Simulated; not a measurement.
# Al20Ru7 (Ru on 26 % of the Al sites, one arrangement): core-level shifts

What do XPS lines of Al20Ru7 (Ru on 26 % of the Al sites, one arrangement) look like, site by site?

Program: an electronic-structure code. Level of theory: DFT, PBEsol, plane-wave PAW, default files, scalar-relativistic. Results are calculated unless marked as measured.

**1. Starting point**

The cell holds 27 atoms: 7 Ru and 20 Al. Cell: a = 8.448 Å, b = 8.448 Å, c = 8.448 Å, α = 60.0°, β = 60.0°, γ = 60.0°. It derives from Al and Ru. How the cell was made: random alloy; site: Al; solute: Ru; fraction 0.2593; sites picked by the rule 'random', which a small cell need not show; lattice typed at the start.

**2. Relaxation**

Atoms near a foreign or missing neighbour move off the ideal sites, so they are relaxed first.

File input.yaml:

```yaml
crystal:
  lattice:
    - [0.0, 5.9738190831, 5.9738190831]
    - [5.9738190831, 0.0, 5.9738190831]
    - [5.9738190831, 5.9738190831, 0.0]
  atoms:
    - { symbol: Ru, position: [0.0, 0.0, 0.0] }
    - { symbol: Al, position: [0.0, 0.0, 0.3333333333] }
    - { symbol: Al, position: [0.0, 0.0, 0.6666666667] }
    - { symbol: Ru, position: [0.0, 0.3333333333, 0.0] }
    - { symbol: Al, position: [0.0, 0.3333333333, 0.3333333333] }
    - { symbol: Al, position: [0.0, 0.3333333333, 0.6666666667] }
    - { symbol: Ru, position: [0.0, 0.6666666667, 0.0] }
    - { symbol: Al, position: [0.0, 0.6666666667, 0.3333333333] }
    - { symbol: Al, position: [0.0, 0.6666666667, 0.6666666667] }
    - { symbol: Ru, position: [0.3333333333, 0.0, 0.0] }
    - { symbol: Al, position: [0.3333333333, 0.0, 0.3333333333] }
    - { symbol: Al, position: [0.3333333333, 0.0, 0.6666666667] }
    - { symbol: Al, position: [0.3333333333, 0.3333333333, 0.0] }
    - { symbol: Ru, position: [0.3333333333, 0.3333333333, 0.3333333333] }
    - { symbol: Al, position: [0.3333333333, 0.3333333333, 0.6666666667] }
    - { symbol: Al, position: [0.3333333333, 0.6666666667, 0.0] }
    - { symbol: Al, position: [0.3333333333, 0.6666666667, 0.3333333333] }
    - { symbol: Al, position: [0.3333333333, 0.6666666667, 0.6666666667] }
    - { symbol: Al, position: [0.6666666667, 0.0, 0.0] }
    - { symbol: Ru, position: [0.6666666667, 0.0, 0.3333333333] }
    - { symbol: Al, position: [0.6666666667, 0.0, 0.6666666667] }
    - { symbol: Al, position: [0.6666666667, 0.3333333333, 0.0] }
    - { symbol: Al, position: [0.6666666667, 0.3333333333, 0.3333333333] }
    - { symbol: Al, position: [0.6666666667, 0.3333333333, 0.6666666667] }
    - { symbol: Al, position: [0.6666666667, 0.6666666667, 0.0] }
    - { symbol: Al, position: [0.6666666667, 0.6666666667, 0.3333333333] }
    - { symbol: Ru, position: [0.6666666667, 0.6666666667, 0.6666666667] }
kpoints:
  mp_grid: { grid: [4, 4, 4] }
scf:
  occupations: { method: fermi_dirac, width: 0.08 }
  n_extra_bands: 27
hamiltonian:
  xc: pbesol
  pseudopotentials: { kind: paw }
output:
  forces: true
relax:
  f_tol: 0.04
  max_steps: 35
```

Run with:

```bash
$ dft run input.yaml --threads 4 --pin off --max-ram 14336MiB --backend cpu --events-out ev --progress --plain --runs-dir out
```

Numbers of over 12 decimals in the logs are rounded to 6 here.

What it wrote:

```text
scf.n_extra_bands = 27 over 86 filled bands (N_el = 172.0): the run solves 113 bands
Engine: dft, aarch64-unknown-linux-gnu
Pseudopotentials: kind: paw
Pseudopotential: Ru, paw, valence charge 16, recommended cutoff 420 eV (normal), Ru.paw
Pseudopotential: Al, paw, valence charge 3, recommended cutoff 420 eV (normal), Al.paw
Functional definition: PBEsol
  exchange = pbesol_x
  correlation = pbesol_c
Crystal: 27 atoms, lattice volume = 426.370 Å³
Basis set: ecut = 420 eV, 8363 PW (Γ), exchange–correlation on 120×120×120 points (8 copies of the dense FFT grid, shifted against one another)
Bands: 113, of which v1, the nominal top of the filled ones, is band 86 counted from 1 (85 counted from 0)
Symmetry: 1 space group operations
Space group: P1 (ITA 1), of the structure as read, at distance tolerance 7.5e-5 Å
k-points: 36 of 64 (time reversal used)
Non-local potential: Ru, projectors of the file, l = 0: 3, l = 1: 2, l = 2: 2, l = 3: 1
Non-local potential: Al, projectors of the file, l = 0: 2, l = 1: 2, l = 2: 1
PAW form: soft (Blöchl's): semilocal exchange-correlation on the pseudo side does not see the compensation charge
PAW frozen core: Ru, regenerated for the run's functional, and the local potential with it (the file was generated under x = pbe(κ = 0.804, μ = 0.219515), c = pbe(β = 0.066725))
PAW frozen core: Al, regenerated for the run's functional, and the local potential with it (the file was generated under x = pbe(κ = 0.804, μ = 0.219515), c = pbe(β = 0.066725))
PAW one-centre angular grid: Ru, 590 points (default); XC on 64 Gauss nodes
PAW one-centre angular grid: Al, 110 points (default); XC on 64 Gauss nodes
Initial density: superposition of atomic densities (neutral atoms: chi_scale 0, normalization atom), corrected by the library's trained network
Initial wavefunctions: pseudopotential atomic-orbital guess
Functional: x = pbesol(κ = 0.804, μ = 0.123457), c = pbesol(β = 0.046)
SCF iter   1: F=—  HF=-51211.997636 eV  |F-HF|=—  |Δ(HF+E_count)|=         —  Δρ=8.93e-3  dr2=5.89e-1  ethr=1.77e-3  ⟨swp⟩=6.1  Hψ=16054  notcnv=0  defer=57
preconditioner: auto → Kerker (q_TF=auto, 2.345 Å⁻¹)  [metal: Δε(μ)=0.006 eV  Ē_g=5.604 eV  σ=0.080 eV  W_gap=0.02  n_scr=88 (ndim 8)  ℏωp=19.4 eV  f_vac=0.000  D(μ)=18.47/eV (n_scr^D=168)]
SCF iter   2: F=—  HF=-51211.954606 eV  |F-HF|=—  |Δ(HF+E_count)|=   4.30e-2  Δρ=3.96e-3  dr2=1.40e-1  ethr=3.43e-4  ⟨swp⟩=1.0  Hψ=4680  notcnv=0  defer=153
SCF iter   3: F=—  HF=-51211.942475 eV  |F-HF|=—  |Δ(HF+E_count)|=   1.21e-2  Δρ=6.26e-4  dr2=2.28e-3  ethr=8.15e-5  ⟨swp⟩=1.0  Hψ=3818  notcnv=0  defer=153
SCF iter   4: F=—  HF=-51211.943010 eV  |F-HF|=—  |Δ(HF+E_count)|=   5.34e-4  Δρ=1.86e-4  dr2=3.36e-4  ethr=1.33e-6  ⟨swp⟩=2.6  Hψ=7325  notcnv=0  defer=153
iter 5 did not close the SCF: its close was put off for the readings that it lacked (scf_convergence_deferred on its scf_iter line)
SCF iter   5: F=-51211.942958 eV  HF=-51211.942966 eV  |F-HF|=8.11e-6  |Δ(HF+E_count)|=   4.42e-5  Δρ=3.93e-5  dr2=1.06e-5  ethr=1.95e-7  ⟨swp⟩=1.2  Hψ=3937  notcnv=0  defer=153
SCF iter   6: F=-51211.942963 eV  HF=-51211.942964 eV  |F-HF|=3.52e-7  |Δ(HF+E_count)|=   2.05e-6  Δρ=1.28e-5  dr2=5.36e-7  ethr=6.15e-9  ⟨swp⟩=2.0  Hψ=11690  notcnv=0
SCF 1 converged in 6 iterations: F = -51211.942963 eV  dr2 = 5.36e-7
  greatest PAW one-centre occupation: 0.999 electrons in one spin orbital (limit 2), on the Ru atom at site 26 (counted from 0), in its partial waves of l = 0
relax step   1: F+E_penalty+E_count = -51211.94296325 eV  Δ(F+E_penalty+E_count) = +0.000e0 eV  max|allowed force component| = 1.143e0 eV/Å  Δτ_max = 0.0000 Å  (6 SCF iters, dr2 threshold 4.00e-5 eV, accepted)
Initial density: handed on by an earlier stage of this run
Initial wavefunctions: those handed on with the density
SCF iter   1: F=—  HF=-51214.007267 eV  |F-HF|=—  |Δ(HF+E_count)|=         —  Δρ=1.98e-2  dr2=5.44e0  ethr=3.10e-3  ⟨swp⟩=4.0  Hψ=11266  notcnv=0  defer=212
preconditioner: auto → Kerker (q_TF=auto, 2.345 Å⁻¹)  [metal: Δε(μ)=0.007 eV  Ē_g=5.761 eV  σ=0.080 eV  W_gap=0.02  n_scr=88 (ndim 8)  ℏωp=19.4 eV  f_vac=0.000  D(μ)=15.27/eV (n_scr^D=112)]
SCF iter   2: F=—  HF=-51213.628654 eV  |F-HF|=—  |Δ(HF+E_count)|=   3.79e-1  Δρ=9.24e-3  dr2=1.49e0  ethr=3.10e-3  ⟨swp⟩=1.0  Hψ=4680  notcnv=0  defer=233
SCF iter   3: F=—  HF=-51213.454225 eV  |F-HF|=—  |Δ(HF+E_count)|=   1.74e-1  Δρ=1.87e-3  dr2=3.18e-2  ethr=8.67e-4  ⟨swp⟩=2.0  Hψ=4309  notcnv=0  defer=256
SCF iter   4: F=—  HF=-51213.450368 eV  |F-HF|=—  |Δ(HF+E_count)|=   3.86e-3  Δρ=6.07e-4  dr2=1.62e-3  ethr=1.85e-5  ⟨swp⟩=2.5  Hψ=5668  notcnv=0  defer=307
SCF iter   5: F=—  HF=-51213.450179 eV  |F-HF|=—  |Δ(HF+E_count)|=   1.90e-4  Δρ=2.00e-4  dr2=1.96e-4  ethr=9.39e-7  ⟨swp⟩=2.4  Hψ=6901  notcnv=0  defer=307
SCF iter   6: F=-51213.450156 eV  HF=-51213.450161 eV  |F-HF|=4.24e-6  |Δ(HF+E_count)|=   1.84e-5  Δρ=3.55e-5  dr2=7.33e-6  ethr=4.74e-8  ⟨swp⟩=2.1  Hψ=11125  notcnv=0
SCF 2 converged in 6 iterations: F = -51213.450156 eV  dr2 = 7.33e-6
relax step   2: F+E_penalty+E_count = -51213.45015627 eV  Δ(F+E_penalty+E_count) = -1.507e0 eV  max|allowed force component| = 4.793e-1 eV/Å  Δτ_max = 0.1969 Å  (6 SCF iters, dr2 threshold 8.16e-5 eV, accepted)
iter 1 solved again at ethr=1.11e-3 eV; its pass at ethr=3.10e-3 eV (dr2=1.90e0 eV) is discarded
SCF iter   1: F=—  HF=-51214.251672 eV  |F-HF|=—  |Δ(HF+E_count)|=         —  Δρ=1.47e-2  dr2=1.85e0  ethr=1.11e-3  ⟨swp⟩=1.0  Hψ=14156  notcnv=0  defer=287
preconditioner: auto → Kerker (q_TF=auto, 2.345 Å⁻¹)  [metal: Δε(μ)=0.004 eV  Ē_g=5.785 eV  σ=0.080 eV  W_gap=0.01  n_scr=88 (ndim 8)  ℏωp=19.4 eV  f_vac=0.000  D(μ)=14.00/eV (n_scr^D=112)]
SCF iter   2: F=—  HF=-51214.094757 eV  |F-HF|=—  |Δ(HF+E_count)|=   1.57e-1  Δρ=7.31e-3  dr2=5.06e-1  ethr=1.08e-3  ⟨swp⟩=1.0  Hψ=3750  notcnv=0  defer=287
SCF iter   3: F=—  HF=-51214.030155 eV  |F-HF|=—  |Δ(HF+E_count)|=   6.46e-2  Δρ=1.08e-3  dr2=8.97e-3  ethr=2.94e-4  ⟨swp⟩=2.5  Hψ=5203  notcnv=0  defer=292
SCF iter   4: F=—  HF=-51214.029062 eV  |F-HF|=—  |Δ(HF+E_count)|=   1.09e-3  Δρ=2.24e-4  dr2=3.19e-4  ethr=5.22e-6  ⟨swp⟩=2.4  Hψ=6312  notcnv=0  defer=318
SCF iter   5: F=—  HF=-51214.029019 eV  |F-HF|=—  |Δ(HF+E_count)|=   4.34e-5  Δρ=6.22e-5  dr2=2.04e-5  ethr=1.85e-7  ⟨swp⟩=2.7  Hψ=6826  notcnv=0  defer=318
SCF iter   6: F=-51214.029014 eV  HF=-51214.029015 eV  |F-HF|=9.56e-7  |Δ(HF+E_count)|=   4.01e-6  Δρ=1.93e-5  dr2=1.46e-6  ethr=8.35e-9  ⟨swp⟩=3.0  Hψ=10501  notcnv=0
SCF 3 converged in 6 iterations: F = -51214.029014 eV  dr2 = 1.46e-6
relax step   3: F+E_penalty+E_count = -51214.02901388 eV  Δ(F+E_penalty+E_count) = -5.789e-1 eV  max|allowed force component| = 5.773e-1 eV/Å  Δτ_max = 0.1949 Å  (6 SCF iters, dr2 threshold 1.44e-5 eV, accepted)
[... from here on, the SCF cycles and remarks between the steps are left out ...]
relax step   4: F+E_penalty+E_count = -51214.37665296 eV  Δ(F+E_penalty+E_count) = -3.476e-1 eV  max|allowed force component| = 3.539e-1 eV/Å  Δτ_max = 0.1954 Å  (6 SCF iters, dr2 threshold 5.86e-5 eV, accepted)
relax step   5: F+E_penalty+E_count = -51214.54258283 eV  Δ(F+E_penalty+E_count) = -1.659e-1 eV  max|allowed force component| = 2.582e-1 eV/Å  Δτ_max = 0.2000 Å  (6 SCF iters, dr2 threshold 4.71e-5 eV, accepted)
relax step   6: F+E_penalty+E_count = -51214.57473813 eV  Δ(F+E_penalty+E_count) = -3.216e-2 eV  max|allowed force component| = 1.087e-1 eV/Å  Δτ_max = 0.0551 Å  (6 SCF iters, dr2 threshold 2.51e-5 eV, accepted)
relax step   7: F+E_penalty+E_count = -51214.57562131 eV  Δ(F+E_penalty+E_count) = -8.832e-4 eV  max|allowed force component| = 9.532e-2 eV/Å  Δτ_max = 0.1311 Å  (6 SCF iters, dr2 threshold 2.09e-6 eV, accepted)
relax step   8: F+E_penalty+E_count = -51214.58743363 eV  Δ(F+E_penalty+E_count) = -1.181e-2 eV  max|allowed force component| = 6.007e-2 eV/Å  Δτ_max = 0.0457 Å  (6 SCF iters, dr2 threshold 1.61e-6 eV, accepted)
relax step   9: F+E_penalty+E_count = -51214.59024027 eV  Δ(F+E_penalty+E_count) = -2.807e-3 eV  max|allowed force component| = 5.415e-2 eV/Å  Δτ_max = 0.0553 Å  (7 SCF iters, accepted)
relax step  10: F+E_penalty+E_count = -51214.59259383 eV  Δ(F+E_penalty+E_count) = -2.354e-3 eV  max|allowed force component| = 1.895e-2 eV/Å  Δτ_max = 0.0366 Å  (6 SCF iters, accepted)
relax step  11: F+E_penalty+E_count = -51214.59401329 eV  Δ(F+E_penalty+E_count) = -1.419e-3 eV  max|allowed force component| = 2.740e-2 eV/Å  Δτ_max = 0.0479 Å  (6 SCF iters, accepted)
SCF iter   1: F=—  HF=-51214.608651 eV  |F-HF|=—  |Δ(HF+E_count)|=         —  Δρ=3.53e-3  dr2=5.27e-2  ethr=3.14e-4  ⟨swp⟩=4.0  Hψ=9117  notcnv=0  defer=315
preconditioner: auto → Kerker (q_TF=auto, 2.345 Å⁻¹)  [metal: Δε(μ)=0.010 eV  Ē_g=5.843 eV  σ=0.080 eV  W_gap=0.03  n_scr=88 (ndim 8)  ℏωp=19.4 eV  f_vac=0.000  D(μ)=11.88/eV (n_scr^D=64)]
SCF iter   2: F=—  HF=-51214.599360 eV  |F-HF|=—  |Δ(HF+E_count)|=   9.29e-3  Δρ=1.98e-3  dr2=1.70e-2  ethr=3.07e-5  ⟨swp⟩=1.0  Hψ=4680  notcnv=0  defer=315
SCF iter   3: F=—  HF=-51214.595166 eV  |F-HF|=—  |Δ(HF+E_count)|=   4.19e-3  Δρ=3.09e-4  dr2=5.77e-4  ethr=9.88e-6  ⟨swp⟩=2.1  Hψ=5333  notcnv=0  defer=315
SCF iter   4: F=—  HF=-51214.595066 eV  |F-HF|=—  |Δ(HF+E_count)|=   9.94e-5  Δρ=7.85e-5  dr2=4.74e-5  ethr=3.35e-7  ⟨swp⟩=2.7  Hψ=6566  notcnv=0  defer=315
SCF iter   5: F=—  HF=-51214.595544 eV  |F-HF|=—  |Δ(HF+E_count)|=   4.78e-4  Δρ=2.15e-5  dr2=1.90e-6  ethr=2.76e-8  ⟨swp⟩=2.2  Hψ=5528  notcnv=0  defer=315
SCF iter   6: F=—  HF=-51214.595544 eV  |F-HF|=—  |Δ(HF+E_count)|=   5.21e-7  Δρ=6.27e-6  dr2=1.49e-7  ethr=1.10e-9  ⟨swp⟩=2.0  Hψ=6873  notcnv=0  defer=315
SCF iter   7: F=-51214.595544 eV  HF=-51214.595544 eV  |F-HF|=7.23e-9  |Δ(HF+E_count)|=   2.47e-8  Δρ=1.43e-6  dr2=1.12e-8  ethr=5.81e-11  ⟨swp⟩=3.0  Hψ=10526  notcnv=0
SCF 12 converged in 7 iterations: F = -51214.595544 eV  dr2 = 1.12e-8
relax step  12: F+E_penalty+E_count = -51214.59554373 eV  Δ(F+E_penalty+E_count) = -1.530e-3 eV  max|allowed force component| = 3.595e-2 eV/Å  Δτ_max = 0.0747 Å  (7 SCF iters, accepted)
SCF converged after 7 iterations
Free energy (F): -51214.595544 eV
Harris-Foulkes:  -51214.595544 eV  (|F-HF|=7.23e-9)
Internal energy: -51214.344666 eV  (E = F + TS)
E sigma→0 (E₀):  -51214.470105 eV
Entropy (-TS):   -0.250878 eV (-9.292 meV/atom)
Fermi energy:    10.957329 eV
--- Per-component energies (eV) ---
  E_band       = -1299.492363
  E_kinetic    = 4067.386352
  E_local      = -18506.808651  (includes V_loc(G=0)·N_el)
  E_nonlocal   = 2627.589440
  E_hartree    = 7201.627473
  E_xc         = -2113.301660
  E_vxc        = -2252.559049  (∫ρ·V_xc dr)
  E_paw        = -32896.680613  (= ΣΔE_a)
  E_vpaw       = -1638.349920  (= ΣTr[D̂ρ^β])
  E_aug_tail   = -0.001407  (compensation charges beyond the density's cutoff)
  E_ewald      = -11596.311452
  E_core_change = 2.155852  (= ΣΔE_core)
  E_smearing   = -0.250878  (= −TS)
  E_closure    = 0.000000  (closes the sum)
  Σ components = -51214.595544   (vs F -51214.595544, Δ=0.00e0)
--- Forces (eV/Å), atoms counted from 1 ---
  atom   1  Ru    -0.02407245     0.00489582    -0.03006477
  atom   2  Al    -0.00245883    -0.00806164     0.01600047
  atom   3  Al    -0.00559415     0.00424957     0.00162883
  atom   4  Ru     0.02657335     0.02590772    -0.01062585
  atom   5  Al    -0.00359782    -0.00475118     0.00664202
  atom   6  Al     0.00330928    -0.01807524     0.00653689
  atom   7  Ru     0.02688704     0.00710422    -0.01266581
  atom   8  Al    -0.00782077     0.00062658    -0.00488415
  atom   9  Al    -0.01287804    -0.00558157     0.00425412
  atom  10  Ru    -0.00253213    -0.01132808     0.00619681
  atom  11  Al    -0.00343602     0.00370040     0.00173152
  atom  12  Al     0.01934442    -0.03262512     0.01422543
  atom  13  Al     0.01150009    -0.01119610    -0.01419752
  atom  14  Ru    -0.01419446    -0.00336277     0.00092937
  atom  15  Al     0.00800270     0.01741519    -0.01015594
  atom  16  Al     0.01201023     0.00785282     0.00837112
  atom  17  Al     0.00160064    -0.00617284    -0.00392809
  atom  18  Al    -0.01978859     0.00338641     0.03058637
  atom  19  Al    -0.00125319    -0.00699557    -0.01193165
  atom  20  Ru    -0.01065108     0.00108650     0.01494811
  atom  21  Al    -0.01591891     0.00622361    -0.01698357
  atom  22  Al     0.01542935     0.00212998    -0.01030711
  atom  23  Al     0.00230371     0.00245232     0.00440064
  atom  24  Al    -0.00276906    -0.00023219    -0.01036277
  atom  25  Al     0.00287456    -0.01706477     0.00949146
  atom  26  Al    -0.00855654     0.00247613     0.00624741
  atom  27  Ru     0.00568806     0.03595050     0.00388193
  max |Σ_I F_I| component: 3.47e-5 eV/Å
--- Relaxed structure (12 steps of the walk, 12 accepted, 0 SCFs on fresh bases) ---
  F+E_penalty+E_count = -51214.59554373 eV   max|allowed force component| = 3.595e-2 eV/Å
  atoms:
    - { symbol: Ru, position: [0.044038, 0.029548, -0.084845] }
    - { symbol: Al, position: [0.028817, 0.027379, 0.242492] }
    - { symbol: Al, position: [0.020657, -0.00451584, 0.647189] }
    - { symbol: Ru, position: [-0.053608, 0.356405, -0.00329384] }
    - { symbol: Al, position: [-0.033873, 0.359269, 0.308435] }
    - { symbol: Al, position: [-0.024513, 0.353884, 0.649607] }
    - { symbol: Ru, position: [0.029049, 0.648716, 0.017079] }
    - { symbol: Al, position: [-0.012374, 0.694339, 0.326127] }
    - { symbol: Al, position: [0.00109713, 0.651162, 0.706241] }
    - { symbol: Ru, position: [0.395455, -0.028579, 0.000719344] }
    - { symbol: Al, position: [0.362601, 0.026687, 0.301059] }
    - { symbol: Al, position: [0.376288, -0.028361, 0.637579] }
    - { symbol: Al, position: [0.296146, 0.327173, 0.0031956] }
    - { symbol: Ru, position: [0.289100, 0.376729, 0.307131] }
    - { symbol: Al, position: [0.285893, 0.278391, 0.715413] }
    - { symbol: Al, position: [0.326811, 0.690879, 0.00402635] }
    - { symbol: Al, position: [0.325689, 0.672278, 0.349123] }
    - { symbol: Al, position: [0.326884, 0.648494, 0.700602] }
    - { symbol: Al, position: [0.726385, -0.031577, 0.010694] }
    - { symbol: Ru, position: [0.681265, 0.00496605, 0.325615] }
    - { symbol: Al, position: [0.689016, -0.019863, 0.650387] }
    - { symbol: Al, position: [0.645132, 0.327402, 0.011672] }
    - { symbol: Al, position: [0.618319, 0.319997, 0.347134] }
    - { symbol: Al, position: [0.640562, 0.317094, 0.675918] }
    - { symbol: Al, position: [0.684423, 0.662778, 0.034142] }
    - { symbol: Al, position: [0.652058, 0.685010, 0.399216] }
    - { symbol: Ru, position: [0.678682, 0.654313, 0.717342] }
```

It took 7.1 min on 4 threads of Arm Neoverse V1, shared host; peak memory 2.1 GiB; 28 min of CPU time.

The steps of the relaxation:

```csv
step,energy less that of the first step (eV),largest force component (eV/Å)
1,0.0000,1.1427
2,-1.5072,0.4793
3,-2.0861,0.5773
4,-2.4337,0.3539
5,-2.5996,0.2582
6,-2.6318,0.1087
7,-2.6327,0.0953
8,-2.6445,0.0601
9,-2.6473,0.0541
10,-2.6496,0.0190
11,-2.6511,0.0274
12,-2.6526,0.0360
```

The atoms that moved most (Å):

```csv
atom,dx,dy,dz,length
Al2,-0.379,-0.371,0.336,0.627
Al15,-0.037,0.008,-0.612,0.613
Ru1,-0.330,-0.244,0.440,0.601
Al26,0.503,0.306,0.022,0.589
Al19,-0.125,0.421,0.168,0.470
Ru10,-0.166,0.375,0.200,0.457
Ru27,0.229,0.375,-0.002,0.439
Ru14,0.103,-0.421,-0.005,0.433
```

Numbers from this step:

```yaml
free_energy: -51214.5955 eV
energy_at_zero_smearing: -51214.4701 eV
smearing_term_ts: 0.2509 eV
fermi_energy: 10.96 eV
symmetry_operations: 1
```

The relaxation ends 98 meV an atom lower, with a largest force component of 0.036 eV/Å.

(Continued in part 2 of 3.)

[Logs are printed without paths, hosts, clocks, repeated set-up lines and the standing remarks that a program may print on its own settings, such as how far it seeks lower states.]

[Hosts, paths, dates, database ids (printed as entryN), source tags and the programs' standing remarks are cut or masked in the printed files.]

[Maps of the electrostatic potential energy from the program leave out the sawtooth potential of an applied field or a dipole correction, so their vacuum need not be flat; work functions include it.]
